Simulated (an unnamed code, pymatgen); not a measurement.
**An unknown phase: cell and symmetry from its lines**

The list is the powder pattern of one crystalline phase, taken with neutrons of λ = 1.594 Å (absorption by In left out). Its formula is YCrIn.

The pattern is calculated, not measured: kinematic powder neutron diffraction, constant wavelength, bound coherent scattering lengths of natural elements, Lorentz factor 1/(sin² θ cos θ), nuclear scattering alone (pymatgen; no thermal factor). Listed are lines of intensity 2 or more between 5° and 90°.

| 2θ (°) | I |
| --- | --- |
| 22.161 | 13.7 |
| 35.234 | 100.0 |
| 38.887 | 74.0 |
| 45.209 | 3.6 |
| 53.474 | 48.3 |
| 55.758 | 13.3 |
| 60.737 | 4.5 |
| 61.124 | 4.5 |
| 68.063 | 67.3 |
| 70.057 | 57.4 |
| 70.417 | 28.5 |
| 74.502 | 3.4 |
| 83.479 | 23.4 |
| 87.386 | 5.8 |
| 87.725 | 2.9 |

Q: What are the crystal system, the lattice parameters and the possible space groups?

A cell with hexagonal axes accounts for every line: 1/d² = 4(h² + hk + k²)/(3a²) + l²/c². Least squares over the listed lines gives 4/(3a²) = 0.058146 and 1/c² = 0.086056 Å⁻².

| 2θ (°) | 1/d² obs | hkl | 1/d² calc |
| --- | --- | --- | --- |
| 22.161 | 0.05815 | 100 | 0.05815 |
| 35.234 | 0.14420 | 101 | 0.14420 |
| 38.887 | 0.17444 | 110 | 0.17444 |
| 45.209 | 0.23258 | 200 | 0.23258 |
| 53.474 | 0.31865 | 201 | 0.31864 |
| 55.758 | 0.34423 | 002 | 0.34423 |
| 60.737 | 0.40237 | 102 | 0.40237 |
| 61.124 | 0.40702 | 210 | 0.40702 |
| 68.063 | 0.49308 | 211 | 0.49308 |
| 70.057 | 0.51866 | 112 | 0.51866 |
| 70.417 | 0.52331 | 300 | 0.52331 |
| 74.502 | 0.57681 | 202 | 0.57681 |
| 83.479 | 0.69775 | 220 | 0.69775 |
| 87.386 | 0.75124 | 212 | 0.75125 |
| 87.725 | 0.75590 | 310 | 0.75590 |

Cell: a = 4.7886 Å, c = 3.4089 Å; volume 67.7 Å³.

In the true structure no condition holds for general hkl: the lattice is primitive. The space group sets no further condition on zones or rows. Absences alone leave P3, P-3, P312, P321, P3m1, P31m, P-31m, P-3m1, P6, P-6, P6/m, P622, P6mm, P-6m2, P-62m and P6/mmm; intensities must choose among them. The listed lines don't settle it: they also obey conditions that the true group lacks (for one, hhl: l=2n), since the lines that break them are weak, overlapped or out of range. Groups such as P31c, P-31c, P6_3mc, P-62c, P6_3/mmc, P6_3, P6_3/m and P6_322, each with conditions of its own, can't be excluded from this list.

In the model, 1 formula unit of YCrIn fills the cell, 22.6 Å³ a site, density 6.27 g/cm³.

The structure behind the pattern is YCrIn in P-6m2 (no. 187):

| site | atom | x | y | z |
| --- | --- | --- | --- | --- |
| 1f | In | 2/3 | 1/3 | 1/2 |
| 1a | Y | 0 | 0 | 0 |
| 1d | Cr | 1/3 | 2/3 | 1/2 |

A made-up structure: cell and coordinates come from a PBEsol relaxation of a made-up starting structure.

Wall times of the underlying runs (YCrIn), all on 4 threads of Intel Xeon Platinum 8488C (Sapphire Rapids), shared host:

| program | run | level | atoms | k-mesh | cutoff | wall time |
| --- | --- | --- | --- | --- | --- | --- |
| pymatgen | neutron powder pattern | – | – | – | – | 1.1 s |
| unnamed code | cell relaxation | PBEsol, spin-polarised | 3 | 7×7×8 | 420 eV | 23 s |

[A formula made up here can match a known compound.]
